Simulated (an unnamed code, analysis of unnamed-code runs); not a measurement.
# Migration in CaLa2S4 (I-42d): Mg_i hop between interstitial places, charge 0

Aim: the barrier of one jump in CaLa2S4 (I-42d) at charge 0: Mg_i hop between interstitial places. The model is a cell of 56 host atoms with 1 Mg put in; Mg is the atom that moves.

Calculated with the unnamed code; plane-wave PAW DFT, PBEsol; nudged elastic band between two relaxed defect structures.

## 1. The starting structure

The cell holds 57 atoms: 8 Ca, 16 La, 32 S and 1 Mg. Cell: a = 12.120 Å, b = 12.120 Å, c = 12.088 Å, α = 60.1°, β = 60.1°, γ = 59.8°. It derives from CaLa2S4 (space group I-42d). Nearest the centre at fractional (0.555, 0.320, 0.930): La22 at 0.98 Å, Mg57 at 2.05 Å, S48 at 2.31 Å, S55 at 2.31 Å, S38 at 2.90 Å, S35 at 2.90 Å, S43 at 3.17 Å, S26 at 3.17 Å.

The cell's shortest repeat is 12.1 Å.

## 2. Relaxation of the start point, charge 0

The ends come first: from an unrelaxed start the top is counted from too high an energy, and the barrier comes out too low. Small random displacements break the symmetry of the ideal sites, so that the defect can distort if it gains by it.

Contents of q0.start/input.yaml:

```yaml
crystal:
  lattice:
    - [0.0, 8.54729057, 8.59293812]
    - [8.54729057, 0.0, 8.59293812]
    - [8.54729057, 8.54729057, 0.0]
  atoms:
    - { symbol: Ca, position: [0.0, 0.0, 0.0] }
    - { symbol: Ca, position: [0.25, 0.25, 0.25] }
    - { symbol: Ca, position: [0.5, 0.5, 0.5] }
    - { symbol: Ca, position: [0.75, 0.75, 0.75] }
    - { symbol: Ca, position: [0.125, 0.625, 0.875] }
    - { symbol: Ca, position: [0.375, 0.875, 0.125] }
    - { symbol: Ca, position: [0.625, 0.125, 0.375] }
    - { symbol: Ca, position: [0.875, 0.375, 0.625] }
    - { symbol: La, position: [0.0022161, 0.6227839, 0.2477839] }
    - { symbol: La, position: [0.2522161, 0.8727839, 0.4977839] }
    - { symbol: La, position: [0.5022161, 0.1227839, 0.7477839] }
    - { symbol: La, position: [0.7522161, 0.3727839, 0.9977839] }
    - { symbol: La, position: [0.1272161, 0.2477839, 0.0022161] }
    - { symbol: La, position: [0.3772161, 0.4977839, 0.2522161] }
    - { symbol: La, position: [0.6272161, 0.7477839, 0.5022161] }
    - { symbol: La, position: [0.8772161, 0.9977839, 0.7522161] }
    - { symbol: La, position: [0.1227839, 0.5022161, 0.6272161] }
    - { symbol: La, position: [0.3727839, 0.7522161, 0.8772161] }
    - { symbol: La, position: [0.6227839, 0.0022161, 0.1272161] }
    - { symbol: La, position: [0.8727839, 0.2522161, 0.3772161] }
    - { symbol: La, position: [0.2477839, 0.1272161, 0.6227839] }
    - { symbol: La, position: [0.4977839, 0.3772161, 0.8727839] }
    - { symbol: La, position: [0.7477839, 0.6272161, 0.1227839] }
    - { symbol: La, position: [0.9977839, 0.8772161, 0.3727839] }
    - { symbol: S, position: [0.02424153, 0.27631706, 0.79831986] }
    - { symbol: S, position: [0.27424153, 0.52631706, 0.04831986] }
    - { symbol: S, position: [0.52424153, 0.77631706, 0.29831986] }
    - { symbol: S, position: [0.77424153, 0.02631706, 0.54831986] }
    - { symbol: S, position: [0.15131706, 0.39924153, 0.42331986] }
    - { symbol: S, position: [0.40131706, 0.64924153, 0.67331986] }
    - { symbol: S, position: [0.65131706, 0.89924153, 0.92331986] }
    - { symbol: S, position: [0.90131706, 0.14924153, 0.17331986] }
    - { symbol: S, position: [0.15112155, 0.04831986, 0.27424153] }
    - { symbol: S, position: [0.40112155, 0.29831986, 0.52424153] }
    - { symbol: S, position: [0.65112155, 0.54831986, 0.77424153] }
    - { symbol: S, position: [0.90112155, 0.79831986, 0.02424153] }
    - { symbol: S, position: [0.14924153, 0.90131706, 0.77612155] }
    - { symbol: S, position: [0.39924153, 0.15131706, 0.02612155] }
    - { symbol: S, position: [0.64924153, 0.40131706, 0.27612155] }
    - { symbol: S, position: [0.89924153, 0.65131706, 0.52612155] }
    - { symbol: S, position: [0.17331986, 0.77612155, 0.14924153] }
    - { symbol: S, position: [0.42331986, 0.02612155, 0.39924153] }
    - { symbol: S, position: [0.67331986, 0.27612155, 0.64924153] }
    - { symbol: S, position: [0.92331986, 0.52612155, 0.89924153] }
    - { symbol: S, position: [0.02612155, 0.42331986, 0.15131706] }
    - { symbol: S, position: [0.27612155, 0.67331986, 0.40131706] }
    - { symbol: S, position: [0.52612155, 0.92331986, 0.65131706] }
    - { symbol: S, position: [0.77612155, 0.17331986, 0.90131706] }
    - { symbol: S, position: [0.04831986, 0.15112155, 0.52631706] }
    - { symbol: S, position: [0.29831986, 0.40112155, 0.77631706] }
    - { symbol: S, position: [0.54831986, 0.65112155, 0.02631706] }
    - { symbol: S, position: [0.79831986, 0.90112155, 0.27631706] }
    - { symbol: S, position: [0.02631706, 0.77424153, 0.65112155] }
    - { symbol: S, position: [0.27631706, 0.02424153, 0.90112155] }
    - { symbol: S, position: [0.52631706, 0.27424153, 0.15112155] }
    - { symbol: S, position: [0.77631706, 0.52424153, 0.40112155] }
    - { symbol: Mg, position: [0.501329, 0.479877, 0.984472] }
basis:
  ecutwfc: 420
  xc_grid: 2
hamiltonian:
  xc: pbesol
kpoints:
  mp_grid: { grid: [1, 1, 1], shift: [0.25, 0.25, 0.25] }
scf:
  occupations: { method: fixed }
  max_iter: 100
output:
  forces: true
relax:
  f_tol: 0.02
  max_steps: 70
  random_displacement: { amplitude: 0.03, seed: 814 }
```

Launch:

```bash
$ dft run input.yaml --threads 32 --pin off --max-ram 84787MiB --backend cuda --events-out ev --progress --plain --runs-dir out --max-vram 78GiB
```

Numbers of over 12 decimals in the logs are rounded to 6 here.

What it wrote:

```text
[... repeated set-up lines and file paths are left out, and long positions are rounded to six places ...]
The last accepted step is kept in <dir> (removed where the run ends without a failure and the disk answers)
Engine: dft, aarch64-unknown-linux-gnu
Pseudopotentials: kind: paw
Pseudopotential: Ca, paw, valence charge 10, recommended cutoff 420 eV (normal), Ca.paw
Pseudopotential: La, paw, valence charge 11, recommended cutoff 420 eV (normal), La.paw
Pseudopotential: S, paw, valence charge 6, recommended cutoff 420 eV (normal), S.paw
Pseudopotential: Mg, paw, valence charge 10, recommended cutoff 420 eV (normal), Mg.paw
Functional definition: PBEsol
  exchange = pbesol_x
  correlation = pbesol_c
[...]
Crystal: 57 atoms, lattice volume = 1255.534 Å³
Basis set: ecut = 420 eV, 24517 PW (Γ), exchange–correlation on 180×180×162 points (8 copies of the dense FFT grid, shifted against one another)
Bands: 286, of which v1, the nominal top of the filled ones, is band 229 counted from 1 (228 counted from 0)
Symmetry: 1 space group operations
k-points: 1
Non-local potential: Ca, projectors of the file, l = 0: 3, l = 1: 2, l = 2: 2
Non-local potential: La, projectors of the file, l = 0: 3, l = 1: 2, l = 2: 2, l = 3: 3
Non-local potential: S, projectors of the file, l = 0: 2, l = 1: 2, l = 2: 2
Non-local potential: Mg, projectors of the file, l = 0: 3, l = 1: 2, l = 2: 1
PAW form: soft (Blöchl's): semilocal exchange-correlation on the pseudo side does not see the compensation charge
PAW frozen core: Ca, regenerated for the run's functional, and the local potential with it (the file was generated under x = pbe(κ = 0.804, μ = 0.219515), c = pbe(β = 0.066725))
PAW frozen core: La, regenerated for the run's functional, and the local potential with it (the file was generated under x = pbe(κ = 0.804, μ = 0.219515), c = pbe(β = 0.066725))
PAW frozen core: S, regenerated for the run's functional, and the local potential with it (the file was generated under x = pbe(κ = 0.804, μ = 0.219515), c = pbe(β = 0.066725))
PAW frozen core: Mg, regenerated for the run's functional, and the local potential with it (the file was generated under x = pbe(κ = 0.804, μ = 0.219515), c = pbe(β = 0.066725))
PAW one-centre angular grid: Ca, 110 points (default); XC on 64 Gauss nodes
PAW one-centre angular grid: La, 590 points (default); XC on 64 Gauss nodes
PAW one-centre angular grid: S, 110 points (default); XC on 64 Gauss nodes
[...]
Initial density: superposition of atomic densities (neutral atoms: chi_scale 0, normalization atom), corrected by the library's trained network
Initial wavefunctions: pseudopotential atomic-orbital guess
[...]
Functional: x = pbesol(κ = 0.804, μ = 0.123457), c = pbesol(β = 0.046)
SCF iter   1: F=—  HF=-143277.883754 eV  |F-HF|=—  |Δ(HF+E_count)|=         —  Δρ=7.97e-3  dr2=1.85e0  ethr=1.77e-3  ⟨swp⟩=6.0  Hψ=937  notcnv=0  defer=53
preconditioner: auto → Resta (q_TF=auto, 2.306 Å⁻¹)  ε∞=4.8  [insulator: Δε(μ)=0.023 eV  Ē_g=10.156 eV  n_scr=258 (ndim 8)  ℏωp=19.7 eV  f_vac=0.000  ε∞_Penn≈4.8]
SCF iter   2: F=—  HF=-143277.805697 eV  |F-HF|=—  |Δ(HF+E_count)|=   7.81e-2  Δρ=4.77e-3  dr2=8.53e-1  ethr=4.04e-4  ⟨swp⟩=4.0  Hψ=519  notcnv=0  defer=55
[...]
SCF iter  14: F=-143277.672456 eV  HF=-143277.672463 eV  |F-HF|=7.01e-6  |Δ(HF+E_count)|=   5.70e-6  Δρ=1.86e-5  dr2=9.28e-6  ethr=2.18e-9  ⟨swp⟩=3.0  Hψ=1197  notcnv=0
SCF 1 converged in 14 iterations: F = -143277.672456 eV  dr2 = 9.28e-6
  greatest PAW one-centre occupation: 1.001 electrons in one spin orbital (limit 2), on the Mg atom at site 56 (counted from 0), in its partial waves of l = 1
relax step   1: F+E_penalty+E_count = -143277.67245620 eV  Δ(F+E_penalty+E_count) = +0.000e0 eV  max|allowed force component| = 5.655e0 eV/Å  Δτ_max = 0.0000 Å  (14 SCF iters, dr2 threshold 1.00e-5 eV, accepted)
[...]
iter 1 solved again at ethr=4.13e-4 eV; its pass at ethr=3.10e-3 eV (dr2=1.89e0 eV) is discarded
SCF iter   1: F=—  HF=-143279.919347 eV  |F-HF|=—  |Δ(HF+E_count)|=         —  Δρ=5.48e-3  dr2=1.86e0  ethr=4.13e-4  ⟨swp⟩=1.0  Hψ=911  notcnv=0  defer=48
[...]
SCF 2 converged in 6 iterations: F = -143279.553308 eV  dr2 = 1.77e-5
[...]
SCF 3 converged in 6 iterations: F = -143280.282238 eV  dr2 = 1.93e-5
[...]
SCF 4 converged in 6 iterations: F = -143280.381298 eV  dr2 = 4.62e-6
[...]
SCF 5 converged in 6 iterations: F = -143280.396754 eV  dr2 = 8.35e-7
[...]
SCF 6 converged in 6 iterations: F = -143280.402477 eV  dr2 = 2.81e-7
[...]
SCF 7 converged in 5 iterations: F = -143280.404414 eV  dr2 = 2.76e-7
[...]
SCF 8 converged in 2 iterations: F = -143280.404414 eV  dr2 = 4.81e-8
[...]
SCF converged after 2 iterations
[...]
atoms:
    - { symbol: Ca, position: [-0.004242, -0.003705, 0.003046] }
    - { symbol: Ca, position: [0.251661, 0.250913, 0.247648] }
    - { symbol: Ca, position: [0.504499, 0.504008, 0.494549] }
    - { symbol: Ca, position: [0.749551, 0.748970, 0.749339] }
    - { symbol: Ca, position: [0.123844, 0.626754, 0.872051] }
    - { symbol: Ca, position: [0.372410, 0.876746, 0.125967] }
    - { symbol: Ca, position: [0.627898, 0.123968, 0.375006] }
    - { symbol: Ca, position: [0.876809, 0.372341, 0.622330] }
    - { symbol: La, position: [-0.001496, 0.625700, 0.250036] }
    - { symbol: La, position: [0.249897, 0.876697, 0.499218] }
    - { symbol: La, position: [0.502925, 0.116249, 0.747814] }
    - { symbol: La, position: [0.779418, 0.354265, 0.999700] }
    - { symbol: La, position: [0.131343, 0.246749, 0.004048] }
    - { symbol: La, position: [0.364484, 0.498369, 0.280242] }
    - { symbol: La, position: [0.624713, 0.748769, 0.499406] }
    - { symbol: La, position: [0.872833, 0.997819, 0.750734] }
    - { symbol: La, position: [0.115513, 0.501700, 0.633032] }
    - { symbol: La, position: [0.353505, 0.779252, 0.865260] }
    - { symbol: La, position: [0.625069, -0.001328, 0.125585] }
    - { symbol: La, position: [0.876236, 0.249422, 0.374122] }
    - { symbol: La, position: [0.247730, 0.131592, 0.617173] }
    - { symbol: La, position: [0.500260, 0.365046, 0.854261] }
    - { symbol: La, position: [0.749663, 0.624362, 0.125608] }
    - { symbol: La, position: [0.999256, 0.873373, 0.376756] }
    - { symbol: S, position: [0.026831, 0.271723, 0.798719] }
    - { symbol: S, position: [0.276474, 0.529499, 0.041435] }
    - { symbol: S, position: [0.522575, 0.776647, 0.298019] }
    - { symbol: S, position: [0.773489, 0.023952, 0.549086] }
    - { symbol: S, position: [0.147973, 0.399208, 0.425520] }
    - { symbol: S, position: [0.399762, 0.650014, 0.673361] }
    - { symbol: S, position: [0.650411, 0.892349, 0.925980] }
    - { symbol: S, position: [0.910256, 0.138667, 0.176712] }
    - { symbol: S, position: [0.153405, 0.049262, 0.273510] }
    - { symbol: S, position: [0.401916, 0.297448, 0.526547] }
    - { symbol: S, position: [0.655447, 0.541230, 0.773200] }
    - { symbol: S, position: [0.901581, 0.798397, 0.023333] }
    - { symbol: S, position: [0.137774, 0.909098, 0.774849] }
    - { symbol: S, position: [0.399601, 0.147834, 0.026303] }
    - { symbol: S, position: [0.650512, 0.399568, 0.275567] }
    - { symbol: S, position: [0.894138, 0.649956, 0.528984] }
    - { symbol: S, position: [0.173030, 0.776800, 0.149930] }
    - { symbol: S, position: [0.426163, 0.030003, 0.393564] }
    - { symbol: S, position: [0.677136, 0.275139, 0.637756] }
    - { symbol: S, position: [0.925454, 0.527036, 0.898915] }
    - { symbol: S, position: [0.030571, 0.425508, 0.150315] }
    - { symbol: S, position: [0.274710, 0.675316, 0.409679] }
    - { symbol: S, position: [0.527223, 0.923597, 0.649280] }
    - { symbol: S, position: [0.775623, 0.172517, 0.900248] }
    - { symbol: S, position: [0.048161, 0.152619, 0.525191] }
    - { symbol: S, position: [0.297441, 0.401007, 0.773270] }
    - { symbol: S, position: [0.538989, 0.653127, 0.030375] }
    - { symbol: S, position: [0.797880, 0.902227, 0.276723] }
    - { symbol: S, position: [0.024632, 0.772853, 0.652588] }
    - { symbol: S, position: [0.273013, 0.026967, 0.900937] }
    - { symbol: S, position: [0.529444, 0.275011, 0.153652] }
    - { symbol: S, position: [0.776004, 0.522929, 0.401338] }
    - { symbol: Mg, position: [0.501491, 0.499364, 0.998041] }
```

Elapsed: 5 s, on 1 × NVIDIA GB200 with 32 threads of Arm Neoverse V2, shared host; peak memory 1.4 GiB; 21 s of CPU time.

The steps of the relaxation:

| step | energy less that of the first step (eV) | largest force component (eV/Å) |
| --- | --- | --- |
| 1 | 0.0000 | 5.6548 |
| 2 | -1.8809 | 1.8548 |
| 3 | -2.6098 | 0.4136 |
| 4 | -2.7088 | 0.1580 |
| 5 | -2.7243 | 0.0976 |
| 6 | -2.7300 | 0.0508 |
| 7 | -2.7320 | 0.0094 |
| 8 | -2.7320 | 0.0095 |

The atoms that moved most (Å, from the sites as typed, ahead of the random displacement, the mean shift of all atoms taken out):

| atom | dx | dy | dz | length |
| --- | --- | --- | --- | --- |
| Mg57 | 0.283 | 0.118 | 0.171 | 0.351 |
| La22 | -0.262 | -0.136 | -0.081 | 0.306 |
| La18 | 0.129 | -0.266 | 0.069 | 0.304 |
| La12 | -0.141 | 0.250 | 0.077 | 0.297 |
| La14 | 0.245 | 0.132 | -0.102 | 0.297 |
| S43 | -0.106 | -0.064 | 0.026 | 0.127 |
| S37 | 0.056 | -0.108 | -0.030 | 0.125 |
| S32 | -0.061 | 0.106 | -0.012 | 0.123 |

Neighbours of Mg57 at the end:

| atom | distance (Å) |
| --- | --- |
| S51 | 2.364 |
| S26 | 2.368 |
| S35 | 2.376 |
| S55 | 2.378 |
| La12 | 2.918 |
| La22 | 2.923 |
| La18 | 2.937 |
| La14 | 2.954 |

Read from the output:

| Property | Result |
| --- | --- |
| free energy | -143280.4044 eV |
| r.m.s. move of the farther half of the atoms | 0.05356 Å |
| largest move from the ideal geometry of this structure, a common shift of the far atoms taken out | 0.3521 Å |

The relaxation gained 2.732 eV and ended with a largest force component of 0.0095 eV/Å.

## 3. Relaxation of the end point, charge 0

The end point is relaxed in the same cell and settings, so that the two energies compare. Atoms more than 3.2 Å from the middle of the hop start where the first relaxation left them, the nearer ones on or close to their ideal places, with small random displacements.

Contents of q0.end/input.yaml:

```yaml
crystal:
  lattice:
    - [0.0, 8.54729057, 8.59293812]
    - [8.54729057, 0.0, 8.59293812]
    - [8.54729057, 8.54729057, 0.0]
  atoms:
    - { symbol: Ca, position: [-0.00361157, -0.00376459, 0.00227011] }
    - { symbol: Ca, position: [0.25229152, 0.25085347, 0.24687263] }
[... 9 atom lines left out ...]
    - { symbol: La, position: [0.78004833, 0.35420513, 0.99892473] }
[... 6 atom lines left out ...]
    - { symbol: La, position: [0.62569987, -0.00138731, 0.1248098] }
[... 2 atom lines left out ...]
    - { symbol: La, position: [0.4977839, 0.3772161, 0.8727839] }
[... 3 atom lines left out ...]
    - { symbol: S, position: [0.27424153, 0.52631706, 0.04831986] }
[... 3 atom lines left out ...]
    - { symbol: S, position: [0.4003929, 0.64995497, 0.67258501] }
[... 4 atom lines left out ...]
    - { symbol: S, position: [0.65112155, 0.54831986, 0.77424153] }
[... 2 atom lines left out ...]
    - { symbol: S, position: [0.39924153, 0.15131706, 0.02612155] }
[... 4 atom lines left out ...]
    - { symbol: S, position: [0.67331986, 0.27612155, 0.64924153] }
[... 4 atom lines left out ...]
    - { symbol: S, position: [0.77612155, 0.17331986, 0.90131706] }
[... 6 atom lines left out ...]
    - { symbol: S, position: [0.52631706, 0.27424153, 0.15112155] }
[... 1 atom line left out ...]
    - { symbol: Mg, position: [0.6095, 0.1593, 0.8763] }
basis:
  ecutwfc: 420
  xc_grid: 2
hamiltonian:
  xc: pbesol
kpoints:
  mp_grid: { grid: [1, 1, 1], shift: [0.25, 0.25, 0.25] }
scf:
  occupations: { method: fixed }
  max_iter: 100
output:
  forces: true
relax:
  f_tol: 0.02
  max_steps: 70
  random_displacement: { amplitude: 0.01, seed: 814 }
```

What it wrote:

```text
[...]
Crystal: 57 atoms, lattice volume = 1255.534 Å³
Basis set: ecut = 420 eV, 24517 PW (Γ), exchange–correlation on 180×180×162 points (8 copies of the dense FFT grid, shifted against one another)
Bands: 286, of which v1, the nominal top of the filled ones, is band 229 counted from 1 (228 counted from 0)
Symmetry: 1 space group operations
k-points: 1
[...]
SCF iter   1: F=—  HF=-143276.705317 eV  |F-HF|=—  |Δ(HF+E_count)|=         —  Δρ=7.14e-3  dr2=1.26e0  ethr=1.77e-3  ⟨swp⟩=6.0  Hψ=937  notcnv=0  defer=53
[...]
SCF iter   2: F=—  HF=-143276.559568 eV  |F-HF|=—  |Δ(HF+E_count)|=   1.46e-1  Δρ=3.53e-3  dr2=4.10e-1  ethr=2.75e-4  ⟨swp⟩=4.0  Hψ=523  notcnv=0  defer=55
[...]
SCF iter   8: F=-143276.512451 eV  HF=-143276.512457 eV  |F-HF|=5.93e-6  |Δ(HF+E_count)|=   1.08e-6  Δρ=1.47e-5  dr2=7.77e-6  ethr=2.18e-9  ⟨swp⟩=3.0  Hψ=1198  notcnv=0
[...]
- { symbol: La, position: [0.374760, 0.501937, 0.249113] }
    - { symbol: La, position: [0.627105, 0.741130, 0.507953] }
    - { symbol: La, position: [0.904291, 0.979443, 0.740017] }
[...]
- { symbol: La, position: [0.241378, 0.128699, 0.622718] }
    - { symbol: La, position: [0.479325, 0.404959, 0.875123] }
    - { symbol: La, position: [0.751118, 0.623774, 0.125054] }
    - { symbol: La, position: [1.001983, 0.875507, 0.374169] }
    - { symbol: S, position: [0.017630, 0.276032, 0.800949] }
    - { symbol: S, position: [0.263778, 0.536062, 0.051606] }
    - { symbol: S, position: [0.524590, 0.773298, 0.300555] }
    - { symbol: S, position: [0.775182, 0.025301, 0.548477] }
    - { symbol: S, position: [0.149307, 0.399092, 0.424029] }
    - { symbol: S, position: [0.397122, 0.652407, 0.673666] }
    - { symbol: S, position: [0.654829, 0.902183, 0.916374] }
    - { symbol: S, position: [0.901954, 0.148130, 0.173002] }
[...]
- { symbol: S, position: [0.034241, 0.763548, 0.649779] }
    - { symbol: S, position: [0.273080, 0.025173, 0.901354] }
    - { symbol: S, position: [0.524932, 0.276286, 0.150357] }
    - { symbol: S, position: [0.775202, 0.519546, 0.404159] }
    - { symbol: Mg, position: [0.624317, 0.127071, 0.873156] }
[key lines of the parts left out:]
SCF converged after 7 iterations
```

Elapsed: 3.9 s, on 1 × NVIDIA GB200 with 32 threads; peak memory 1.3 GiB; 16 s of CPU time.

Relaxation path:

| step | energy less that of the first step (eV) | largest force component (eV/Å) |
| --- | --- | --- |
| 1 | 0.0000 | 6.5165 |
| 2 | -2.4808 | 2.4040 |
| 3 | -3.6941 | 0.6284 |
| 4 | -3.8799 | 0.0891 |
| 5 | -3.8794 | 0.1371 |
| 6 | -3.8916 | 0.0150 |

Relaxation step 5 was tried and not accepted.

The atoms that moved most (Å, from the sites as typed, ahead of the random displacement):

| atom | dx | dy | dz | length |
| --- | --- | --- | --- | --- |
| Mg57 | -0.302 | 0.100 | -0.149 | 0.351 |
| La12 | 0.193 | -0.243 | -0.078 | 0.320 |
| La16 | -0.241 | 0.179 | 0.108 | 0.319 |
| La19 | 0.181 | 0.245 | -0.089 | 0.318 |
| La14 | -0.228 | -0.177 | 0.115 | 0.311 |
| La22 | 0.257 | -0.137 | 0.080 | 0.303 |
| La18 | -0.066 | 0.278 | -0.035 | 0.288 |
| La11 | -0.069 | -0.266 | -0.030 | 0.277 |

Neighbours of Mg57 at the end:

| atom | distance (Å) |
| --- | --- |
| S48 | 2.366 |
| S31 | 2.366 |
| S43 | 2.375 |
| S38 | 2.378 |
| La22 | 2.919 |
| La11 | 2.922 |
| La16 | 2.937 |
| La19 | 2.952 |

This step gave:

| Item | Value |
| --- | --- |
| free energy | -143280.4040 eV |
| r.m.s. move of the farther half of the atoms | 0.04892 Å |
| largest move from the ideal geometry of this structure, a common shift of the far atoms taken out | 0.3504 Å |

The relaxation gained 3.892 eV and ended with a largest force component of 0.015 eV/Å. The end lies within 1 meV of the start.

(Continued in part 2 of 3.)

[Logs are printed without paths, hosts, clocks, repeated set-up lines and the standing remarks that a program may print on its own settings, such as how far it seeks lower states.]

[Hosts, paths, dates, database ids (printed as entryN), source tags and the programs' standing remarks are cut or masked in the printed files.]
